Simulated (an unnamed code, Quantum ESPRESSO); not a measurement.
# Mode couplings of Ag (Fm-3m) in a second program, part 3 of 4

Each step names its level of theory.

So far, highest frequency, solved or plainly interpolated (cm⁻¹): step 4 (phonons and couplings with ph.x: Fermi–Dirac smearing of …) 138. The relaxed cell has a = 4.151 Å (conventional setting).

**5. Deformation potentials: PseudoDojo files, cutoff 1115.67 eV, Fermi–Dirac smearing of 0.1 eV**

The exported deformation potentials allow the same Gaussian double-delta sums that other programs print.

This step: DFT PBE, scalar-relativistic, plane waves, PseudoDojo norm-conserving pseudopotentials (unnamed code).

input.yaml reads:

```yaml
crystal:
  lattice:
    - [0.0, 2.07536954, 2.07536954]
    - [2.07536954, 0.0, 2.07536954]
    - [2.07536954, 2.07536954, 0.0]
  atoms:
    - { symbol: Ag, position: [0.0, 0.0, 0.0] }
kpoints:
  mp_grid: { grid: [10, 10, 10] }
hamiltonian:
  xc: pbe
  pseudopotentials: { kind: nc, accuracy: standard }
scf:
  occupations: { method: fermi_dirac, width: 0.1 }
  n_extra_bands: 10
output:
  eigenvalues: true
basis:
  ecutwfc: 1115.667
phonons:
  method: dfpt
  qmesh: [2, 2, 2]
  temperatures: { t_max: 1000, t_step: 50 }
  qpath:
    path:
      - [[0.0, 0.0, 0.0], [0.5, 0.0, 0.5], [0.625, 0.25, 0.625]]
      - [[0.375, 0.375, 0.75], [0.0, 0.0, 0.0], [0.5, 0.5, 0.5], [0.5, 0.25, 0.75], [0.5, 0.0, 0.5]]
    npoints: 10
  electron_phonon_deformation_potentials: { window_half_width: 2.5 }
```

The run is started by

```sh
$ dft run input.yaml --threads 4 --pin off --max-ram 8192MiB --backend cpu --events-out ev --progress --plain --runs-dir out
```

Numbers of over 12 decimals in the logs are rounded to 6 here.

The program printed:

```text
[...]
Crystal: 1 atoms, lattice volume = 17.878 Å³
Basis set: ecut = 1115.667 eV, 1459 PW (Γ), exchange–correlation on 64×64×64 points (8 copies of the dense FFT grid, shifted against one another)
Bands: 20, of which v1, the nominal top of the filled ones, is band 10 counted from 1 (9 counted from 0)
Symmetry: 48 space group operations
k-points: 47 of 1000
[...]
SCF iter   1: F=—  HF=-4218.500264 eV  |F-HF|=—  |Δ(HF+E_count)|=         —  Δρ=6.62e-2  dr2=8.13e-1  ethr=3.10e-3  ⟨swp⟩=5.7  Hψ=5334  notcnv=0  defer=62
[...]
SCF iter   8: F=-4218.277370 eV  HF=-4218.277370 eV  |F-HF|=1.82e-12  |Δ(HF+E_count)|=  5.46e-12  Δρ=2.45e-8  dr2=5.08e-14  ethr=1.00e-12  ⟨swp⟩=13.3  Hψ=6262  notcnv=0
SCF 1 converged in 8 iterations: F = -4218.277370 eV  dr2 = 5.08e-14
NSCF: frozen V_eff on 47 k-points
WARN: eigensolver did not converge in 4 slots of this pass, the one above among them; of largest residual over every band (k=44): 1 band(s) unlocked (lowest unlocked band 19, counted from 0; max residual 8.23e-5 eV among the unlocked bands, 8.23e-5 eV over every band); of lowest unlocked band (k=13): band 19
[...]
DFPT response loops at q = (0, 0, 0) (fractional): preconditioner auto → Kerker (q_TF=auto, 2.756 Å⁻¹) (partly filled bands, converged f_vac=0.000); β = 1.00, the filter's whole step (`scf.mixing.beta` (0.50) is not read by the response loops under this deck's `scf.mixing.preconditioner`; to damp them name `kerker` or `kerker_dos`, under which they read `scf.mixing.beta`, and type it under 1.00, their step now; both keys bind the ground state too); Anderson in place of MSR1; while a model of the screening serves, it and β = 1 on shorter waves in the place of filter and β
[...]
SCF converged after 8 iterations
Free energy (F): -4218.277370 eV
[...]
Internal energy: -4218.264958 eV  (E = F + TS)
E sigma→0 (E₀):  -4218.271164 eV
Entropy (-TS):   -0.012413 eV (-12.413 meV/atom)
Fermi energy:    16.309623 eV
[...]
--- Band table (eV; the first three rows and the last of 47) ---
  k-point 0: bands = [... 6 lower, 11.7667, 11.7667, 12.7217, 12.7217, 32.4500, 35.7074, 35.7074, 35.7074, ... 6 higher]
  k-point 1: bands = [... 6 lower, 11.8421, 11.8421, 12.6971, 12.6971, 32.2024, 33.7371, 35.7430, 35.7430, ... 6 higher]
  k-point 2: bands = [... 6 lower, 11.9560, 11.9560, 12.7320, 12.7320, 29.0931, 33.1640, 35.6586, 35.6586, ... 6 higher]
  k-point 46: bands = [... 6 lower, 11.9962, 12.8252, 13.6493, 20.9925, 23.0012, 23.3732, 24.5256, 37.0445, ... 6 higher]
--- Phonons (Γ-DFPT): 1 representative perturbation + reference (Σ response iterations 2) ---
  ASR residual: 7.129e-5 → 0.000e0 eV/Å²; symmetrization residual: 4.066e-20 eV/Å²
  ASR residual per site (eV/Å²): 7.13e-5
  Γ frequencies (cm⁻¹): 0.00 0.00 0.00
--- Phonons (arbitrary-q DFPT): 3 irreducible q on the 2×2×2 mesh ---
  q = [0.0000, 0.0000, 0.0000] (star 1, of the zone-centre solve; hermiticity 4.43e-25, symmetrization 5.70e-16): -0.00 -0.00 -0.00
  q = [0.0000, 0.0000, -0.5000] (star 4, 1 solved perturbation in 226 linear systems a pass and spin channel, the states on 116 of 1000 k-point pairs; hermiticity 9.72e-14, symmetrization 1.85e-12): 70.48 70.48 159.50
  q = [0.0000, -0.5000, -0.5000] (star 3, 2 solved perturbations in 204 linear systems a pass and spin channel, the states on 102 of 1000 k-point pairs; hermiticity 1.03e-13, symmetrization 4.20e-13): 104.35 104.35 155.24
  sum rule: each row above includes the acoustic sum rule's correction from the zone centre's row sums; it moved no ω² by more than (0.42 cm⁻¹)²
  mesh force constants: q→R imaginary residual 0.00e0; ASR residual 7.129e-5 → 0.000e0 eV/Å²; symmetrization residual 4.441e-15 eV/Å²
  interpolated dispersion: 62 rows × 3 modes
  density of states and harmonic sums: on the 26×26×26 q-mesh, interpolated from the force constants of a 2×2×2 supercell (no non-analytic term)
  largest difference from the sums on the solved wave vectors: F 7.56e-2 eV, S 1.08e-4 and C_V 3.23e-5 eV/K
  zero-point energy: 0.019190 eV/cell   skipped modes (ω ≤ 0): 3   left out of the sums: 5.69e-5 of the cell's modes: C_V's classical limit lies that fraction below 3 k_B per atom; for a crystal, a wire or a layer, F and S can be off by more, and a phonons.interpolated_qmesh denser along its periods is the remedy for the sampling
Electron–phonon deformation potentials of 2 wavevectors written to <dir>
```

Elapsed: 9.6 s, on 4 threads of Intel Xeon Platinum 8488C (Sapphire Rapids), shared host; peak memory 1.7 GiB; 34 s of CPU time.

Reading the cycles: dr2 is the Hartree energy of the density residual (eV), the measure of convergence; HF is the Harris–Foulkes estimate of the energy, which meets the free energy F at convergence.

Numbers from this step:

* zero point energy: 0.01919 eV/cell
* share of imaginary modes in the plain interpolation between solved wavevectors: 0
* highest frequency, solved or plainly interpolated: 159.5 cm⁻¹
* Debye temperature (second moment): 200 K

Allen's double-delta sum on the run's k mesh, delta = exp(-(x/sigma)^2)/(sigma sqrt(pi)); at the zone centre the sum is no linewidth. Double-delta sums:

```csv
q1,q2,q3,star,mode,omega (meV),"lambda_q, sigma 0.05 eV","lambda_q, sigma 0.1 eV","lambda_q, sigma 0.2 eV","lambda_q, sigma 0.3 eV","lambda_q, sigma 0.4 eV",half width at sigma 0.2 (meV),<D²> at sigma 0.2 ((eV/Å)²),nesting at sigma 0.2 (1/eV²)
0,0,-0.5,4,1,8.739,4.47e-48,2.03e-10,0.002281,0.009903,0.01266,9.82e-5,0.7231,0.001116
0,0,-0.5,4,2,8.739,4.47e-48,2.03e-10,0.002281,0.009903,0.01266,9.82e-5,0.7231,0.001116
0,0,-0.5,4,3,19.78,7.20e-48,3.27e-10,0.003674,0.01595,0.02042,8.10e-4,5.965,0.001116
0,-0.5,-0.5,3,1,12.94,0.08954,0.04374,0.02999,0.02969,0.02846,0.002831,0.2368,0.09822
0,-0.5,-0.5,3,2,12.94,0.08954,0.04374,0.02999,0.02969,0.02846,0.002831,0.2368,0.09822
0,-0.5,-0.5,3,3,19.25,7.15e-30,3.10e-13,8.44e-4,0.00937,0.01832,1.76e-4,0.01474,0.09822
```

Mean over the q mesh without its centre; few wavevectors enter, so none of the widths can be taken as converged. Coupling constant λ, lambda against Gaussian width:

```csv
Gaussian width (eV),"coupling constant λ, lambda"
0.050,0.0767
0.100,0.0375
0.200,0.0308
0.300,0.0499
0.400,0.0584
```

Among the solved wavevectors the lowest mode, translations apart, is 70.5 cm⁻¹, so these are real on this k mesh.

**6. Second program, ground state**

ph.x needs a tightly converged ground state on the same k mesh; the cell is that of the step before.

This step: DFT PBE, scalar-relativistic, plane waves, PseudoDojo norm-conserving pseudopotentials (Quantum ESPRESSO 7.5).

pw.in reads:

```
&control
   calculation = 'scf'
   prefix = 'x'
   outdir = './tmp'
   pseudo_dir = './pseudo'
   tprnfor = .true.
   tstress = .true.
/
&system
   ibrav = 0
   nat = 1
   ntyp = 1
   ecutwfc = 82.0
   ecutrho = 328.0
   occupations = 'smearing'
   smearing = 'fd'
   degauss = 0.00734986
   nbnd = 17
/
&electrons
   conv_thr = 1.0d-11
   mixing_beta = 0.5
/
ATOMIC_SPECIES
 Ag    107.8682  Ag.upf
CELL_PARAMETERS angstrom
     0.000000000    2.075369540    2.075369540
     2.075369540    0.000000000    2.075369540
     2.075369540    2.075369540    0.000000000
ATOMIC_POSITIONS crystal
 Ag     0.000000000   0.000000000   0.000000000
K_POINTS automatic
 10 10 10 0 0 0
```

The run is started by

```sh
$ OMP_NUM_THREADS=1 mpirun -n 4 pw.x -nk 4 -in pw.in > pw.x.log
```

The program printed:

```text
[banner, memory and clock lines left out]
Program PWSCF v.7.5

     Message from routine setup:
     using ibrav=0 with symmetry is DISCOURAGED, use correct ibrav instead

     G-vector sticks info

     bravais-lattice index     =            0
     lattice parameter (alat)  =       5.5464  a.u.
     unit-cell volume          =     120.6460 (a.u.)^3
     number of atoms/cell      =            1
     number of atomic types    =            1
     number of electrons       =        19.00
     number of Kohn-Sham states=           17
     kinetic-energy cutoff     =      82.0000  Ry
     charge density cutoff     =     328.0000  Ry
     scf convergence threshold =      1.0E-11
     mixing beta               =       0.5000
     number of iterations used =            8  plain     mixing
     Exchange-correlation= PBE
                           (   1   4   3   4   0   0   0)

     celldm(1)=   5.546376  celldm(2)=   0.000000  celldm(3)=   0.000000
     celldm(4)=   0.000000  celldm(5)=   0.000000  celldm(6)=   0.000000

     crystal axes: (cart. coord. in units of alat)
               a(1) = (   0.000000   0.707107   0.707107 )
               a(2) = (   0.707107   0.000000   0.707107 )
               a(3) = (   0.707107   0.707107   0.000000 )

     reciprocal axes: (cart. coord. in units 2 pi/alat)
               b(1) = ( -0.707107  0.707107  0.707107 )
               b(2) = (  0.707107 -0.707107  0.707107 )
               b(3) = (  0.707107  0.707107 -0.707107 )

     PseudoPot. # 1 for Ag read from file:
     ./pseudo/Ag.upf
     Pseudo is Norm-conserving + core correction, Zval = 19.0
     Using radial grid of 1538 points,  6 beta functions with:
                l(1) =   0
                l(2) =   0
                l(3) =   1
                l(4) =   1
                l(5) =   2
                l(6) =   2

     atomic species   valence    mass     pseudopotential
     Ag               19.00   107.86820     Ag( 1.00)

     48 Sym. Ops., with inversion, found

   Cartesian axes

     site n.     atom                  positions (alat units)
         1        Ag     tau(   1) = (   0.0000000   0.0000000   0.0000000  )

     number of k points=    47  Fermi-Dirac smearing, width (Ry)=  0.0073
                       cart. coord. in units 2pi/alat
        k(    1) = (   0.0000000   0.0000000   0.0000000), wk =   0.0020000
        k(    2) = (   0.0707107   0.0707107  -0.0707107), wk =   0.0160000
        k(    3) = (   0.1414214   0.1414214  -0.1414214), wk =   0.0160000
        k(    4) = (   0.2121320   0.2121320  -0.2121320), wk =   0.0160000
        k(    5) = (   0.2828427   0.2828427  -0.2828427), wk =   0.0160000
        k(    6) = (  -0.3535534  -0.3535534   0.3535534), wk =   0.0080000
        k(    7) = (   0.1414214  -0.0000000   0.0000000), wk =   0.0120000
        k(    8) = (   0.2121320   0.0707107  -0.0707107), wk =   0.0480000
        k(    9) = (   0.2828427   0.1414214  -0.1414214), wk =   0.0480000
        k(   10) = (   0.3535534   0.2121320  -0.2121320), wk =   0.0480000
        k(   11) = (  -0.2828427  -0.4242641   0.4242641), wk =   0.0480000
        k(   12) = (  -0.2121320  -0.3535534   0.3535534), wk =   0.0480000
        k(   13) = (  -0.1414214  -0.2828427   0.2828427), wk =   0.0480000
        k(   14) = (  -0.0707107  -0.2121320   0.2121320), wk =   0.0480000
        k(   15) = (   0.0000000  -0.1414214   0.1414214), wk =   0.0240000
        k(   16) = (   0.2828427  -0.0000000   0.0000000), wk =   0.0120000
[...]
k(   40) = (   0.0000000  -0.2828427   0.4242641), wk =   0.0480000
        k(   41) = (  -0.1414214  -0.5656854   0.7071068), wk =   0.0480000
        k(   42) = (  -0.0707107  -0.4949747   0.6363961), wk =   0.0960000
        k(   43) = (  -0.0000000  -0.4242641   0.5656854), wk =   0.0480000
        k(   44) = (  -0.7071068   0.1414214   0.0000000), wk =   0.0240000
        k(   45) = (  -0.1414214  -0.4242641   0.7071068), wk =   0.0480000
        k(   46) = (  -0.0707107  -0.3535534   0.6363961), wk =   0.0480000
        k(   47) = (  -0.7071068   0.2828427   0.0000000), wk =   0.0240000

     Dense  grid:    12039 G-vectors     FFT dimensions: (  32,  32,  32)

     Initial potential from superposition of free atoms

     starting charge      18.9995, renormalised to      19.0000
     Starting wfcs are   10 randomized atomic wfcs +    7 random wfcs

     Self-consistent Calculation

     iteration #  1     ecut=    82.00 Ry     beta= 0.50
     Davidson diagonalization with overlap
     ethr =  1.00E-02,  avg # of iterations =  5.2

     Threshold (ethr) on eigenvalues was too large:
     Diagonalizing with lowered threshold

     Davidson diagonalization with overlap
     ethr =  3.14E-04,  avg # of iterations =  1.4

     total energy              =    -310.01918192 Ry
     estimated scf accuracy    <       0.05969875 Ry

     iteration #  2     ecut=    82.00 Ry     beta= 0.50
     Davidson diagonalization with overlap
     ethr =  3.14E-04,  avg # of iterations =  2.0

     total energy              =    -310.03561351 Ry
     estimated scf accuracy    <       0.01001129 Ry

     iteration #  3     ecut=    82.00 Ry     beta= 0.50
     Davidson diagonalization with overlap
     ethr =  5.27E-05,  avg # of iterations =  1.8

     total energy              =    -310.03740585 Ry
     estimated scf accuracy    <       0.00038078 Ry

     iteration #  4     ecut=    82.00 Ry     beta= 0.50
     Davidson diagonalization with overlap
     ethr =  2.00E-06,  avg # of iterations =  3.1

     total energy              =    -310.03746386 Ry
     estimated scf accuracy    <       0.00002100 Ry

     iteration #  5     ecut=    82.00 Ry     beta= 0.50
     Davidson diagonalization with overlap
     ethr =  1.11E-07,  avg # of iterations =  1.0

     total energy              =    -310.03746030 Ry
     estimated scf accuracy    <       0.00000896 Ry

     iteration #  6     ecut=    82.00 Ry     beta= 0.50
     Davidson diagonalization with overlap
     ethr =  4.72E-08,  avg # of iterations =  2.0

     total energy              =    -310.03746227 Ry
     estimated scf accuracy    <       0.00000017 Ry

     iteration #  7     ecut=    82.00 Ry     beta= 0.50
     Davidson diagonalization with overlap
     ethr =  8.77E-10,  avg # of iterations =  2.0

     total energy              =    -310.03746229 Ry
     estimated scf accuracy    <          1.5E-09 Ry

     iteration #  8     ecut=    82.00 Ry     beta= 0.50
     Davidson diagonalization with overlap
     ethr =  7.82E-12,  avg # of iterations =  2.0

     total energy              =    -310.03746229 Ry
     estimated scf accuracy    <          1.0E-09 Ry

     iteration #  9     ecut=    82.00 Ry     beta= 0.50
     Davidson diagonalization with overlap
     ethr =  5.43E-12,  avg # of iterations =  1.0

     total energy              =    -310.03746229 Ry
     estimated scf accuracy    <          2.1E-11 Ry

     iteration # 10     ecut=    82.00 Ry     beta= 0.50
     Davidson diagonalization with overlap
     ethr =  1.10E-13,  avg # of iterations =  2.0

     End of self-consistent calculation

          k = 0.0000 0.0000 0.0000 (  1459 PWs)   bands (ev):

   -75.4932 -38.8956 -38.8956 -38.8956   8.9427  11.7669  11.7669  11.7669
    12.7219  12.7219  32.4502  35.7075  35.7075  35.7075  40.3174  40.9395
    40.9395

          k = 0.0707 0.0707-0.0707 (  1471 PWs)   bands (ev):

   -75.4919 -38.9086 -38.8975 -38.8975   9.2390  11.7088  11.8423  11.8423
    12.6972  12.6972  32.2025  33.7373  35.7432  35.7432  39.6546  40.7370
    40.7370

          k = 0.1414 0.1414-0.1414 (  1504 PWs)   bands (ev):

   -75.4886 -38.9425 -38.9027 -38.9027   9.9736  11.7267  11.9562  11.9562
    12.7322  12.7322  29.0933  33.1641  35.6587  35.6587  38.7240  39.7787
    39.7787

          k = 0.2121 0.2121-0.2121 (  1507 PWs)   bands (ev):

   -75.4844 -38.9843 -38.9091 -38.9091  10.3936  11.9101  11.9101  12.6397
    12.9975  12.9975  25.2812  32.5853  35.0712  35.0712  38.8354  38.8354
    39.4115

          k = 0.2828 0.2828-0.2828 (  1504 PWs)   bands (ev):

   -75.4810 -39.0179 -38.9143 -38.9143  10.3397  11.7976  11.7976  13.3191
    13.3191  14.5712  21.7762  31.9124  34.2248  34.2248  38.5004  38.5004
    40.8034

          k =-0.3536-0.3536 0.3536 (  1502 PWs)   bands (ev):

   -75.4797 -39.0308 -38.9163 -38.9163  10.2864  11.7479  11.7479  13.4570
    13.4570  16.1013  19.7367  31.6471  33.8476  33.8476  38.4406  38.4406
    41.4804

          k = 0.1414-0.0000 0.0000 (  1483 PWs)   bands (ev):

   -75.4915 -38.9082 -38.9006 -38.9006   9.3387  11.6201  11.9072  11.9072
    12.5817  12.7861  32.5055  34.4397  34.5413  34.5413  40.8611  40.9433
    40.9433

          k = 0.2121 0.0707-0.0707 (  1504 PWs)   bands (ev):

   -75.4888 -38.9334 -38.9066 -38.9045   9.9507  11.4909  12.0403  12.0574
    12.5527  12.8667  30.5581  32.9476  33.5846  35.6573  38.2075  40.9136
    41.0347

          k = 0.2828 0.1414-0.1414 (  1505 PWs)   bands (ev):

[...]
40.6173

          k = 0.3536 0.2121-0.2121 (  1500 PWs)   bands (ev):

[...]
41.3934

          k =-0.2828-0.4243 0.4243 (  1506 PWs)   bands (ev):

[...]
42.7919

          k =-0.2121-0.3536 0.3536 (  1512 PWs)   bands (ev):

[...]
42.9402

          k =-0.1414-0.2828 0.2828 (  1517 PWs)   bands (ev):

[...]
42.7149

          k =-0.0707-0.2121 0.2121 (  1508 PWs)   bands (ev):

[...]
42.0791

          k = 0.0000-0.1414 0.1414 (  1486 PWs)   bands (ev):

[...]
41.2270

          k = 0.2828-0.0000 0.0000 (  1491 PWs)   bands (ev):

[...]
42.1895

          k = 0.3536 0.0707-0.0707 (  1508 PWs)   bands (ev):

[...]
k = 0.4243 0.1414-0.1414 (  1514 PWs)   bands (ev):

[...]
k =-0.2121-0.4950 0.4950 (  1511 PWs)   bands (ev):

[...]
k =-0.1414-0.4243 0.4243 (  1507 PWs)   bands (ev):

[...]
k =-0.0707-0.3536 0.3536 (  1519 PWs)   bands (ev):

[...]
k = 0.0000-0.2828 0.2828 (  1520 PWs)   bands (ev):

[...]
k = 0.4243 0.0000-0.0000 (  1511 PWs)   bands (ev):

[...]
k = 0.4950 0.0707-0.0707 (  1521 PWs)   bands (ev):

[...]
k =-0.1414-0.5657 0.5657 (  1512 PWs)   bands (ev):

[...]
k =-0.0707-0.4950 0.4950 (  1519 PWs)   bands (ev):

[...]
k =-0.0000-0.4243 0.4243 (  1512 PWs)   bands (ev):

[...]
k = 0.5657-0.0000 0.0000 (  1524 PWs)   bands (ev):

[...]
k =-0.0707-0.6364 0.6364 (  1524 PWs)   bands (ev):

[...]
k = 0.0000-0.5657 0.5657 (  1522 PWs)   bands (ev):

[...]
k =-0.7071 0.0000 0.0000 (  1524 PWs)   bands (ev):

[...]
k = 0.2828 0.1414 0.0000 (  1509 PWs)   bands (ev):

[...]
k = 0.3536 0.2121-0.0707 (  1514 PWs)   bands (ev):

[...]
k =-0.2828-0.4243 0.5657 (  1517 PWs)   bands (ev):

[...]
k =-0.2121-0.3536 0.4950 (  1510 PWs)   bands (ev):

[...]
k = 0.4243 0.1414-0.0000 (  1519 PWs)   bands (ev):

[...]
k =-0.2121-0.4950 0.6364 (  1517 PWs)   bands (ev):

[...]
k =-0.1414-0.4243 0.5657 (  1520 PWs)   bands (ev):

[...]
k =-0.0707-0.3536 0.4950 (  1516 PWs)   bands (ev):

[...]
k = 0.0000-0.2828 0.4243 (  1511 PWs)   bands (ev):

[...]
42.8995

          k =-0.1414-0.5657 0.7071 (  1517 PWs)   bands (ev):

[...]
47.8382

          k =-0.0707-0.4950 0.6364 (  1524 PWs)   bands (ev):

[...]
46.9374

          k =-0.0000-0.4243 0.5657 (  1524 PWs)   bands (ev):

[...]
45.5513

          k =-0.7071 0.1414 0.0000 (  1524 PWs)   bands (ev):

   -75.4752 -39.0171 -38.9553 -38.9482  10.4549  10.5680  13.0437  13.2330
    13.6489  18.9674  22.8209  25.6606  25.7930  34.2519  35.0254  44.1942
    48.7353

          k =-0.1414-0.4243 0.7071 (  1508 PWs)   bands (ev):

   -75.4763 -38.9991 -38.9686 -38.9389  11.0493  11.1761  11.7898  12.8535
    13.4034  18.5169  23.9598  24.3901  26.5391  37.2096  37.5614  41.2638
    46.3134

          k =-0.0707-0.3536 0.6364 (  1512 PWs)   bands (ev):

   -75.4756 -38.9932 -38.9796 -38.9428  11.0358  11.3980  11.6271  12.7180
    13.5330  21.0430  21.1486  24.6618  25.5731  37.1609  38.7889  41.9042
    44.0643

          k =-0.7071 0.2828 0.0000 (  1524 PWs)   bands (ev):

   -75.4752 -38.9981 -38.9744 -38.9485  10.8677  11.1192  11.9963  12.8253
    13.6495  20.9926  23.0013  23.3733  24.5258  37.0447  38.9286  40.5256
    45.1408

     the Fermi energy is    16.3098 ev

!    total energy              =    -310.03746229 Ry
     estimated scf accuracy    <          1.4E-12 Ry
     smearing contrib. (-TS)   =      -0.00091232 Ry
     internal energy E=F+TS    =    -310.03654997 Ry

     The total energy is F=E-TS. E is the sum of the following terms:
     one-electron contribution =    -125.77759344 Ry
     hartree contribution      =      73.06695218 Ry
     xc contribution           =     -46.31292606 Ry
     ewald contribution        =    -211.01298264 Ry

     convergence has been achieved in  10 iterations

     Forces acting on atoms (cartesian axes, Ry/au):

     atom    1 type  1   force =     0.00000000    0.00000000    0.00000000

     Total force =     0.000000     Total SCF correction =     0.000000

     Computing stress (Cartesian axis) and pressure

          total   stress  (Ry/bohr**3)                   (kbar)     P=       -0.78
  -0.00000529  -0.00000000  -0.00000000           -0.78       -0.00       -0.00
  -0.00000000  -0.00000529  -0.00000000           -0.00       -0.78       -0.00
  -0.00000000  -0.00000000  -0.00000529           -0.00       -0.00       -0.78

     XML data file, charge density, pseudopotentials, collected wavefunctions
```

Hardware: 4 MPI ranks.

Numbers from this step:

* pressure: -0.078 GPa

With these potentials, mesh and smearing the cell is at -0.078 GPa.

(Part 3 of 4 ends here.)

[Logs are printed without paths, hosts, clocks, repeated set-up lines and the standing remarks that a program may print on its own settings, such as how far it seeks lower states.]

[Hosts, paths, dates, database ids (printed as entryN), source tags and the programs' standing remarks are cut or masked in the printed files.]
